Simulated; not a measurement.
# Band gap of Ba2SrTi3O9 (perovskite [001] superlattice) (P4mm) from density functionals to GW

Which level of theory is worth its cost for the gap of Ba2SrTi3O9 (perovskite [001] superlattice) (P4mm)?

Method: density functionals, hybrids and G0W0, plane waves, PAW.

The structure was built from a prototype and need not be the compound's stable phase.

### 1. The starting structure

Symmetry: P4mm, No. 99, tetragonal system. The conventional cell has a = 3.935 Å, b = 3.935 Å, c = 11.979 Å, α = 90.00°, β = 90.00°, γ = 90.00°. Nearest to Sr lie 12 O at 2.68 to 2.82 Å. O has 2 Ti at 1.83 to 2.06 Å and 4 Sr at 2.78 Å nearest. Nearest to Ti lie 6 O at 1.87 to 2.06 Å. Nearest to O lie 2 Ti at 1.97 Å and 2 Sr at 2.68 Å and 2 Ba at 2.89 Å. Nearest to Ba lie 12 O at 2.77 to 2.89 Å. O has 2 Ti at 1.87 to 2.18 Å and 4 Ba at 2.78 Å nearest. It derives from SrTiO3. Farther neighbours and most contacts between anions are not listed.

The structure was relaxed with PBEsol. The runs that relaxed it are not among those shown. Spin-orbit coupling is left out unless a step names it.

### 2. PBEsol on the 6×6×2 mesh

The cheap functional maps the bands first; the places of the edges decide which points the dearer methods must see.

This step: DFT, PBEsol, plane waves, PAW; PAW set soft_1.

The input, input.yaml:

```yaml
crystal:
  lattice:
    - [3.9349802706, 0.0, 0.0]
    - [0.0, 3.9349802706, 0.0]
    - [0.0, 0.0, 11.9786531724]
  atoms:
    - { symbol: Sr, position: [0.0, 0.0, 0.084275811] }
    - { symbol: O, position: [0.5, 0.5, 0.076645523] }
    - { symbol: Ti, position: [0.5, 0.5, 0.2485044074] }
    - { symbol: O, position: [0.5, 0.0, 0.2366435965] }
    - { symbol: O, position: [0.0, 0.5, 0.2366435965] }
    - { symbol: Ba, position: [0.0, 0.0, 0.4133352158] }
    - { symbol: O, position: [0.5, 0.5, 0.40474618] }
    - { symbol: Ti, position: [0.5, 0.5, 0.586817754] }
    - { symbol: O, position: [0.5, 0.0, 0.5765820441] }
    - { symbol: O, position: [0.0, 0.5, 0.5765820441] }
    - { symbol: Ba, position: [0.0, 0.0, 0.751359634] }
    - { symbol: O, position: [0.5, 0.5, 0.7421782604] }
    - { symbol: Ti, position: [0.5, 0.5, 0.9242476745] }
    - { symbol: O, position: [0.5, 0.0, 0.9159179191] }
    - { symbol: O, position: [0.0, 0.5, 0.9159179191] }
kpoints:
  mp_grid: { grid: [6, 6, 2] }
  band_path:
    path:
      - [[0.0, 0.0, 0.0], [0.0, 0.5, 0.0], [0.5, 0.5, 0.0], [0.0, 0.0, 0.0], [0.0, 0.0, 0.5], [0.0, 0.5, 0.5], [0.5, 0.5, 0.5], [0.0, 0.0, 0.5]]
      - [[0.0, 0.5, 0.0], [0.0, 0.5, 0.5]]
      - [[0.5, 0.5, 0.0], [0.5, 0.5, 0.5]]
    npoints: 10
hamiltonian:
  xc: pbesol
  pseudopotentials: { kind: paw, paw: { folder: soft_1 }, xc_functional: pbe }
scf:
  occupations: { method: fermi_dirac, width: 0.02 }
  n_extra_bands: 9
output:
  eigenvalues: true
  forces: true
  stress: true
  write_density: true
  write_potential: true
  elf: true
  volumetric_format: npy
```

Launch:

```bash
$ dft run input.yaml --threads 3 --pin off --max-ram 92160MiB --backend cuda --events-out ev --progress --plain --runs-dir out --devices 1 --max-vram 13GiB
```

Numbers of over 12 decimals in the logs are rounded to 6 here.

Output:

```text
scf.n_extra_bands = 9 over 60 filled bands (N_el = 120.0): the run solves 69 bands
GPUs: using 1 of 1 available (devices: 1).
Engine: dft, x86_64-unknown-linux-gnu
Pseudopotentials: kind: paw
Pseudopotential: Sr, paw, valence charge 10, recommended cutoff 420 eV (normal), soft_1/Sr.paw
Pseudopotential: O, paw, valence charge 6, recommended cutoff 420 eV (normal), soft_1/O.paw
Pseudopotential: Ti, paw, valence charge 12, recommended cutoff 420 eV (normal), soft_1/Ti.paw
Pseudopotential: Ba, paw, valence charge 10, recommended cutoff 420 eV (normal), soft_1/Ba.paw
Functional definition: PBEsol
  exchange = pbesol_x
  correlation = pbesol_c
device memory: the entry about to start is reckoned to put 4.5 GiB on a device that reports 21.6 GiB free (of which the cap on the GPU budget leaves the run 13.0 GiB)
GPU FFT provider: cuFFT
GPU libraries: cuBLAS 13.8.2, cuFFT 12.4.0, cuSOLVER 12.3.4
Crystal: 15 atoms, lattice volume = 185.478 Å³
Basis set: ecut = 420 eV, 3633 PW (Γ), exchange–correlation on 54×54×162 points (8 copies of the dense FFT grid, shifted against one another)
Bands: 69, of which v1, the nominal top of the filled ones, is band 60 counted from 1 (59 counted from 0)
Symmetry: 8 space group operations
Space group: P4mm (ITA 99), of the structure as read, at distance tolerance 5.7e-5 Å
k-points: 20 of 72
Non-local potential: Sr, projectors of the file, l = 0: 3, l = 1: 2, l = 2: 2
Non-local potential: O, projectors of the file, l = 0: 2, l = 1: 2, l = 2: 1
Non-local potential: Ti, projectors of the file, l = 0: 3, l = 1: 2, l = 2: 3, l = 3: 1
Non-local potential: Ba, projectors of the file, l = 0: 3, l = 1: 2, l = 2: 2, l = 3: 2
PAW form: soft (Blöchl's): semilocal exchange-correlation on the pseudo side does not see the compensation charge
PAW frozen core: Sr, regenerated for the run's functional, and the local potential with it (the file was generated under x = pbe(κ = 0.804, μ = 0.219515), c = pbe(β = 0.066725))
PAW frozen core: O, regenerated for the run's functional, and the local potential with it (the file was generated under x = pbe(κ = 0.804, μ = 0.219515), c = pbe(β = 0.066725))
PAW frozen core: Ti, regenerated for the run's functional, and the local potential with it (the file was generated under x = pbe(κ = 0.804, μ = 0.219515), c = pbe(β = 0.066725))
PAW frozen core: Ba, regenerated for the run's functional, and the local potential with it (the file was generated under x = pbe(κ = 0.804, μ = 0.219515), c = pbe(β = 0.066725))
PAW one-centre angular grid: Sr, 110 points (default); XC on 64 Gauss nodes
PAW one-centre angular grid: O, 110 points (default); XC on 64 Gauss nodes
PAW one-centre angular grid: Ti, 590 points (default); XC on 64 Gauss nodes
PAW one-centre angular grid: Ba, 194 points (default); XC on 64 Gauss nodes
Initial density: superposition of atomic densities (chi_scale 0.1, normalization cell, long waves kept (reshape's long-wave potential 0.31 eV rms))
Initial wavefunctions: pseudopotential atomic-orbital guess
GPU buffer pool allocated for 59049 grid points (all kernels)
GPU transforms: local potential and band sums: pruned to the plane-wave sphere, on 27×27×81
Functional: x = pbesol(κ = 0.804, μ = 0.123457), c = pbesol(β = 0.046)
SCF iter   1: F=—  HF=-27713.897524 eV  |F-HF|=—  |Δ(HF+E_count)|=         —  Δρ=5.53e-2  dr2=6.93e0  ethr=3.10e-3  ⟨swp⟩=8.8  Hψ=5825  notcnv=0
preconditioner: auto → Resta (q_TF=auto, 2.537 Å⁻¹)  ε∞=6.4  [insulator: Δε(μ)=1.202 eV  Ē_g=11.135 eV  σ=0.020 eV  W_gap=1.00  n_scr=56 (ndim 8)  ℏωp=25.9 eV  f_vac=0.000  D(μ)=0.00/eV (n_scr^D=0)  ε∞_Penn≈6.4]
SCF iter   2: F=—  HF=-27712.878753 eV  |F-HF|=—  |Δ(HF+E_count)|=    1.02e0  Δρ=2.63e-2  dr2=2.12e0  ethr=3.10e-3  ⟨swp⟩=3.0  Hψ=2334  notcnv=0  defer=78
SCF iter   3: F=—  HF=-27712.560457 eV  |F-HF|=—  |Δ(HF+E_count)|=   3.18e-1  Δρ=8.85e-3  dr2=1.82e-1  ethr=1.77e-3  ⟨swp⟩=3.8  Hψ=2229  notcnv=0  defer=78
SCF iter   4: F=—  HF=-27712.529599 eV  |F-HF|=—  |Δ(HF+E_count)|=   3.09e-2  Δρ=2.59e-3  dr2=1.22e-2  ethr=1.52e-4  ⟨swp⟩=4.2  Hψ=2789  notcnv=0  defer=49
SCF iter   5: F=—  HF=-27712.531135 eV  |F-HF|=—  |Δ(HF+E_count)|=   1.54e-3  Δρ=4.56e-4  dr2=3.28e-4  ethr=1.02e-5  ⟨swp⟩=3.9  Hψ=2542  notcnv=0  defer=49
SCF iter   6: F=—  HF=-27712.530914 eV  |F-HF|=—  |Δ(HF+E_count)|=   2.20e-4  Δρ=1.81e-4  dr2=5.62e-5  ethr=2.73e-7  ⟨swp⟩=2.0  Hψ=2495  notcnv=0  defer=49
SCF iter   7: F=—  HF=-27712.531283 eV  |F-HF|=—  |Δ(HF+E_count)|=   3.69e-4  Δρ=6.24e-5  dr2=7.45e-6  ethr=4.68e-8  ⟨swp⟩=2.0  Hψ=2527  notcnv=0  defer=49
SCF iter   8: F=—  HF=-27712.531283 eV  |F-HF|=—  |Δ(HF+E_count)|=   5.92e-7  Δρ=1.72e-5  dr2=5.03e-7  ethr=6.21e-9  ⟨swp⟩=2.0  Hψ=2227  notcnv=0  defer=49
SCF iter   9: F=-27712.531283 eV  HF=-27712.531283 eV  |F-HF|=1.56e-8  |Δ(HF+E_count)|=   3.08e-8  Δρ=4.27e-6  dr2=3.44e-8  ethr=8.33e-11  ⟨swp⟩=18.7  Hψ=12954  notcnv=0
SCF 1 converged in 9 iterations: F = -27712.531283 eV  dr2 = 3.44e-8
  Residual-converged pass: ⟨swp⟩=1.0  Hψ=1460  notcnv=0  max |occ|·‖R‖ = 7.1e-9 eV (tolerance 1.0e-8 eV)  dr2=3.44e-8  dr2_onsite=4.58e-9  max |Δocc| = 0.0e0
[...]
device memory: the entry about to start is reckoned to put 3.9 GiB on a device that reports 35.5 GiB free (of which the cap on the GPU budget leaves the run 13.0 GiB)
NSCF: frozen V_eff on 93 k-points
SCF converged after 9 iterations
Free energy (F): -27712.531283 eV
Harris-Foulkes:  -27712.531283 eV  (|F-HF|=1.56e-8)
Internal energy: -27712.531283 eV  (E = F + TS)
E sigma→0 (E₀):  -27712.531283 eV
Fermi energy:    11.206526 eV
--- Per-component energies (eV) ---
  E_band       = -476.243817
  E_kinetic    = 2911.929019
  E_local      = -6803.828710  (includes V_loc(G=0)·N_el)
  E_nonlocal   = 1072.714557
  E_hartree    = 2523.372880
  E_xc         = -1560.025801
  E_vxc        = -1678.147057  (∫ρ·V_xc dr)
  E_paw        = -17316.305208  (= ΣΔE_a)
  E_vpaw       = -1025.660748  (= ΣTr[D̂ρ^β])
  E_aug_tail   = 0.006626  (compensation charges beyond the density's cutoff)
  E_ewald      = -8541.567614
  E_core_change = 1.172968  (= ΣΔE_core)
  E_smearing   = -0.000000  (= −TS)
  E_closure    = 0.000000  (closes the sum)
  Σ components = -27712.531283   (vs F -27712.531283, Δ=0.00e0)
--- Forces (eV/Å), atoms counted from 1 ---
  atom   1  Sr     0.00000000     0.00000000     0.00054039
  atom   2  O     -0.00000000     0.00000000    -0.00346380
  atom   3  Ti     0.00000000     0.00000000     0.00529574
  atom   4  O      0.00000000     0.00000000    -0.00162907
  atom   5  O      0.00000000     0.00000000    -0.00162907
  atom   6  Ba    -0.00000000     0.00000000    -0.00058033
  atom   7  O      0.00000000     0.00000000    -0.00618674
  atom   8  Ti     0.00000000     0.00000000    -0.00511545
  atom   9  O     -0.00000000     0.00000000     0.00357025
  atom  10  O      0.00000000     0.00000000     0.00357025
  atom  11  Ba    -0.00000000     0.00000000     0.00010605
  atom  12  O     -0.00000000     0.00000000    -0.00191850
  atom  13  Ti    -0.00000000     0.00000000     0.00097532
  atom  14  O     -0.00000000     0.00000000     0.00324151
  atom  15  O      0.00000000     0.00000000     0.00324151
  max |Σ_I F_I| component: 1.81e-5 eV/Å
--- Stress (GPa, compression-positive) ---
       -0.033172       0.000000       0.000000
        0.000000      -0.033172       0.000000
        0.000000       0.000000      -0.012285
  P = ⅓ Tr σ = -0.0262 GPa (-0.262 kbar)
--- Band table (eV; the first three rows and the last of 20) ---
  k-point 0: bands = [... 56 lower, 9.6580, 9.8367, 9.8911, 9.8911, 12.1274, 12.2156, 12.2591, 12.4191, ... 5 higher]
  k-point 1: bands = [... 56 lower, 9.7776, 9.7776, 9.8327, 9.8327, 12.1548, 12.1681, 12.2792, 12.8420, ... 5 higher]
  k-point 2: bands = [... 56 lower, 9.4007, 9.4457, 9.6504, 9.7782, 12.4393, 12.6888, 12.7372, 12.7587, ... 5 higher]
  k-point 19: bands = [... 56 lower, 10.1259, 10.2194, 10.2285, 10.2768, 14.1845, 14.1845, 14.1949, 14.1949, ... 5 higher]
```

Wall time 18 s (1 × NVIDIA H100 80GB HBM3 (shared by 6 runs) with 3 threads of AMD EPYC 7R13 (Zen 3), shared host); peak memory 1.1 GiB; 21 s of CPU time.

This step gave:

```yaml
pressure: -0.02621 GPa
filled_bands: 60
gap: 1.851 eV
valence_top_at: A
conduction_bottom_at: Γ
least_direct_gap: 2.236 eV
```

The gap is indirect, with the least direct gap 0.39 eV higher.

### 3. PBEsol+SOC on the 6×6×2 mesh

The many-body steps leave out spin-orbit coupling, so its effect is taken from a two-component run, with twice the bands.

This step: DFT, PBEsol with spin-orbit coupling, plane waves, PAW; PAW set soft_1.

Edit input.yaml of step 2 so:

```diff
@@ -25,12 +25,18 @@
     path:
-      - [[0.0, 0.0, 0.0], [0.0, 0.5, 0.0], [0.5, 0.5, 0.0], [0.0, 0.0, 0.0], [0.0, 0.0, 0.5], [0.0, 0.5, 0.5], [0.5, 0.5, 0.5], [0.0, 0.0, 0.5]]
-      - [[0.0, 0.5, 0.0], [0.0, 0.5, 0.5]]
-      - [[0.5, 0.5, 0.0], [0.5, 0.5, 0.5]]
-    npoints: 10
+      - [0.0, 0.0, 0.0]
+      - [0.0, 0.5, 0.0]
+      - [0.5, 0.5, 0.0]
+      - [0.0, 0.0, 0.5]
+      - [0.0, 0.5, 0.5]
+      - [0.5, 0.5, 0.5]
+    npoints: 1
 hamiltonian:
   xc: pbesol
-  pseudopotentials: { kind: paw, paw: { folder: soft_1 }, xc_functional: pbe }
+  pseudopotentials: { kind: paw_fr, paw: { folder: soft_1 }, xc_functional: pbe }
 scf:
-  occupations: { method: fermi_dirac, width: 0.02 }
-  n_extra_bands: 9
+  occupations: { method: fixed }
+  n_extra_bands: 18
+magnetization:
+  noncollinear: true
+  spin_orbit: true
 output:
@@ -39,5 +45 @@
   stress: true
-  write_density: true
-  write_potential: true
-  elf: true
-  volumetric_format: npy
```

Output:

```text
[...]
GPUs: using 1 of 1 available (devices: 1).
[...]
non-collinear run that drives no moment, with spin-orbit: no starting moment large enough to seed its density (crystal.atoms[].spin), no starting occupations that ask for one, no magnetisation constraint and no magnetic field, so the semilocal B_xc is pinned to zero
[...]
GPU FFT provider: cuFFT
GPU libraries: cuBLAS 13.8.2, cuFFT 12.4.0, cuSOLVER 12.3.4
Crystal: 15 atoms, lattice volume = 185.478 Å³
Basis set: ecut = 420 eV, 3633 PW (Γ), exchange–correlation on 54×54×162 points (8 copies of the dense FFT grid, shifted against one another)
Bands: 138, of which v1, the nominal top of the filled ones, is band 120 counted from 1 (119 counted from 0)
Symmetry: 8 space group operations + 8 with time reversal
[...]
k-points: 20 of 72
[...]
atom  12  O      0.00000000     0.00000000    -0.00172665
  atom  13  Ti     0.00000000     0.00000000     0.00128692
  atom  14  O      0.00000000     0.00000000     0.00292654
  atom  15  O     -0.00000000     0.00000000     0.00292654
  max |Σ_I F_I| component: 6.08e-5 eV/Å
--- Stress (GPa, compression-positive) ---
       -0.033271       0.000000       0.000000
        0.000000      -0.033271       0.000000
        0.000000       0.000000      -0.010583
  P = ⅓ Tr σ = -0.0257 GPa (-0.257 kbar)
--- Band table (eV; the first three rows and the last of 20) ---
  k-point 0: bands = [... 116 lower, 9.8957, 9.8957, 9.9283, 9.9283, 12.1243, 12.1243, 12.2129, 12.2129, ... 14 higher]
  k-point 1: bands = [... 116 lower, 9.8016, 9.8016, 9.8708, 9.8708, 12.1521, 12.1521, 12.1653, 12.1653, ... 14 higher]
  k-point 2: bands = [... 116 lower, 9.6346, 9.6539, 9.7701, 9.8042, 12.4332, 12.4392, 12.6818, 12.6885, ... 14 higher]
  k-point 19: bands = [... 116 lower, 10.2255, 10.2255, 10.2743, 10.2743, 14.1748, 14.1748, 14.1855, 14.1855, ... 14 higher]
[key lines of the parts left out:]
SCF converged after 12 iterations
Magnetization: |M| = 0.0000 μB,  M = (+0.0000, +0.0000, +0.0000) μB
Free energy (F): -27722.680744 eV
Fermi energy:    10.274251 eV
```

Run time: 17 s. Hardware: 1 × NVIDIA H100 80GB HBM3 (shared by 6 runs) with 3 threads; peak memory 1.2 GiB; 24 s of CPU time.

This step gave:

```yaml
pressure: -0.02571 GPa
gap: 1.850 eV
valence_top_at: A
conduction_bottom_at: Γ
least_direct_gap: 2.196 eV
```

The gap is that of PBEsol.

### 4. HSE06 on the 4×4×2 mesh

The screened hybrid is the usual rung above semilocal functionals: a quarter of exact exchange, cut off beyond a few ångström.

This step: DFT, HSE06, plane waves, PAW; PAW set soft_1.

Edit input.yaml of step 3 so:

```diff
@@ -22,3 +22,3 @@
 kpoints:
-  mp_grid: { grid: [6, 6, 2] }
+  mp_grid: { grid: [4, 4, 2] }
   band_path:
@@ -33,13 +33,8 @@
 hamiltonian:
-  xc: pbesol
-  pseudopotentials: { kind: paw_fr, paw: { folder: soft_1 }, xc_functional: pbe }
+  xc: hse06
+  pseudopotentials: { kind: paw, paw: { folder: soft_1 } }
 scf:
   occupations: { method: fixed }
-  n_extra_bands: 18
-magnetization:
-  noncollinear: true
-  spin_orbit: true
+  n_extra_bands: 9
 output:
   eigenvalues: true
-  forces: true
-  stress: true
```

Output:

```text
[...]
GPUs: using 1 of 1 available (devices: 1).
[...]
davidson cushion auto → on  (no smearing: the cushion is to keep the highest requested band from converging to the state above it; pin scf.eigensolver.cushion to override)
[...]
GPU FFT provider: cuFFT
GPU libraries: cuBLAS 13.8.2, cuFFT 12.4.0, cuSOLVER 12.3.4
Crystal: 15 atoms, lattice volume = 185.478 Å³
Basis set: ecut = 420 eV, 3633 PW (Γ)
[...]
Fermi energy:    9.398949 eV
[...]
--- Band table (eV; the first three rows and the last of 12) ---
  k-point 0: bands = [... 56 lower, 8.7439, 8.9329, 9.0185, 9.0185, 12.7361, 12.8362, 12.8898, 13.0122, ... 5 higher]
  k-point 1: bands = [... 56 lower, 8.8842, 8.8842, 8.9472, 8.9472, 12.7584, 12.7937, 12.9100, 13.4585, ... 5 higher]
  k-point 2: bands = [... 56 lower, 8.5872, 8.6260, 8.7082, 8.7467, 13.0745, 13.8020, 13.8083, 13.8542, ... 5 higher]
  k-point 11: bands = [... 56 lower, 9.2396, 9.3409, 9.3447, 9.3989, 14.9498, 14.9498, 14.9649, 14.9649, ... 5 higher]
[key lines of the parts left out:]
Free energy (F): -28083.484491 eV
```

Wall time 60 s (1 × NVIDIA H100 80GB HBM3 (shared by 6 runs) with 3 threads); peak memory 1.7 GiB.

This step gave:

| Property | Result |
| --- | --- |
| gap | 3.337 eV |
| valence top at | A |
| conduction bottom at | Γ |
| least direct gap | 3.718 eV |

The gap stands +1.49 eV against PBEsol.

### 5. G0W0@PBEsol, 6×6×2 mesh, 624 empty bands, screening to 130 eV, PAW set soft_1 files

G0W0 replaces the xc potential by the self-energy, built once from these orbitals. Only a window of levels is corrected, while the sums run over the empty bands that the input names. This step takes PAW set soft_1 files.

This step: G0W0 on PBEsol, plane waves, PAW; PAW set soft_1.

Edit input.yaml of step 4 so:

```diff
@@ -22,19 +22,13 @@
 kpoints:
-  mp_grid: { grid: [4, 4, 2] }
-  band_path:
-    path:
-      - [0.0, 0.0, 0.0]
-      - [0.0, 0.5, 0.0]
-      - [0.5, 0.5, 0.0]
-      - [0.0, 0.0, 0.5]
-      - [0.0, 0.5, 0.5]
-      - [0.5, 0.5, 0.5]
-    npoints: 1
+  mp_grid: { grid: [6, 6, 2] }
 hamiltonian:
-  xc: hse06
-  pseudopotentials: { kind: paw, paw: { folder: soft_1 } }
+  xc: pbesol
+  pseudopotentials: { kind: paw, paw: { folder: soft_1 }, xc_functional: pbe }
 scf:
   occupations: { method: fixed }
-  n_extra_bands: 9
-output:
-  eigenvalues: true
+gw:
+  n_empty_bands: 624
+  ecut_chi: 130.0
+  qp_bands: [v4, c4]
+  qp_kpoints: band_edges
+  screening: { model: contour_deformation }
```

Output:

```text
GPUs: using 1 of 1 available (devices: 1).
[...]
GPU FFT provider: cuFFT
GPU libraries: cuBLAS 13.8.2, cuFFT 12.4.0, cuSOLVER 12.3.4
Crystal: 15 atoms, lattice volume = 185.478 Å³
Basis set: ecut = 420 eV, 3633 PW (Γ)
Bands: 75, of which v1, the nominal top of the filled ones, is band 60 counted from 1 (59 counted from 0)
[... 1 set-up line as in the run before ...]
[...]
k-points: 20 of 72
[...]
0    64     12.4191   -13.1738    -6.0115   -20.4420  0.7414    13.7054    13.6758  root
[...]
19    61     14.1846   -14.6768    -7.1918   -23.1790  0.6929    15.5536    15.4950  root
    19    62     14.1846   -14.6768    -7.1918   -23.1790  0.6929    15.5536    15.4950  root
    19    63     14.1948   -14.7635    -7.1494   -23.2350  0.6939    15.5760    15.5169  root
    19    64     14.1948   -14.7635    -7.1494   -23.2350  0.6939    15.5760    15.5169  root
[key lines of the parts left out:]
SCF converged after 11 iterations
Free energy (F): -27712.531684 eV
Fermi energy:    10.276804 eV
```

Elapsed: 3.9 min, on 1 × NVIDIA H100 80GB HBM3 (shared by 6 runs) with 3 threads; peak memory 3.6 GiB.

This step gave:

| Item | Value |
| --- | --- |
| bands summed | 684 |
| RPA ε∞ on this mesh (eigenvalues) | 5.671, 6.180, 6.180 |
| plane waves in the screening matrix | 627 |
| G0W0 gap on the mesh | 3.495 eV |
| k of the valence top | -0.5, -0.5, -0.5 |
| k of the conduction bottom | 0, 0, 0 |
| starting gap on the mesh | 1.851 eV |
| least direct G0W0 gap on the computed points | 3.849 eV |

The gap on the mesh goes from 1.85 eV to 3.50 eV, a correction of +1.64 eV. Between the two edge states, bare exchange in place of the xc potential would open the gap by 12.77 eV, and correlation takes back 11.12 eV.

### 6. The ladder

Times are wall times on 1 × NVIDIA H100 80GB HBM3 (shared by 6 runs) with 3 threads of AMD EPYC 7R13 (Zen 3), shared host, good to a factor of about two. G0W0 rows are gaps on the mesh, lowered by the amount that the mesh misses the start's edges, a rough step that assumes the same correction there, and left as they are where G0W0 moved an edge. Each GW time includes its own self-consistent start, and the row with a band path holds that path's cost.

| level | mesh | empty bands, cutoff | gap (eV) | least direct gap (eV) | time |
| --- | --- | --- | --- | --- | --- |
| PBEsol | 6×6×2 | - | 1.85 | 2.24 | 18 s |
| PBEsol+SOC | 6×6×2 | - | 1.85 | 2.20 | 17 s |
| HSE06 | 4×4×2 | - | 3.34 | 3.72 | 60 s |
| G0W0@PBEsol | 6×6×2 | 624, 130 eV | 3.50 | - | 3.9 min |

### 7. Summary of results

* PBEsol: 1.85 eV
* PBEsol+SOC: 1.85 eV
* HSE06: 3.34 eV
* G0W0@PBEsol: 3.50 eV (684 bands)
* how G0W0 is read: gap on the mesh, lowered by the amount that the mesh misses the start's edges, a rough step that assumes the same correction there
* known limits: not at the basis limit; no spin-orbit coupling

In words: The lowest rung within 0.25 eV of G0W0@PBEsol is HSE06 (3.34 eV). Of the functionals, HSE06 lies nearest G0W0@PBEsol (−0.16 eV), at 0.26 times its time. Spin-orbit coupling changes the PBEsol gap by −0.001 eV; only rows marked SOC hold it. Bands and cutoff are finite, so the gap is not at the basis limit. The miss can reach some tenths of an eV and take either sign; the mesh is an error of its own.

[Paths, hosts, dates, memory and timing lines, banners, echoed tables and standing remarks are left out of the program output.]

[Logs are printed without paths, hosts, clocks, repeated set-up lines and the standing remarks that a program may print on its own settings, such as how far it seeks lower states.]

[Runs of the session that timed out or met a known fault of the program may be left out.]

[Cells called generated may have been cut or substituted from an entry of the Crystallography Open Database or the Materials Project.]

[Hosts, paths, dates, database ids (printed as entryN), source tags and the programs' standing remarks are cut or masked in the printed files.]
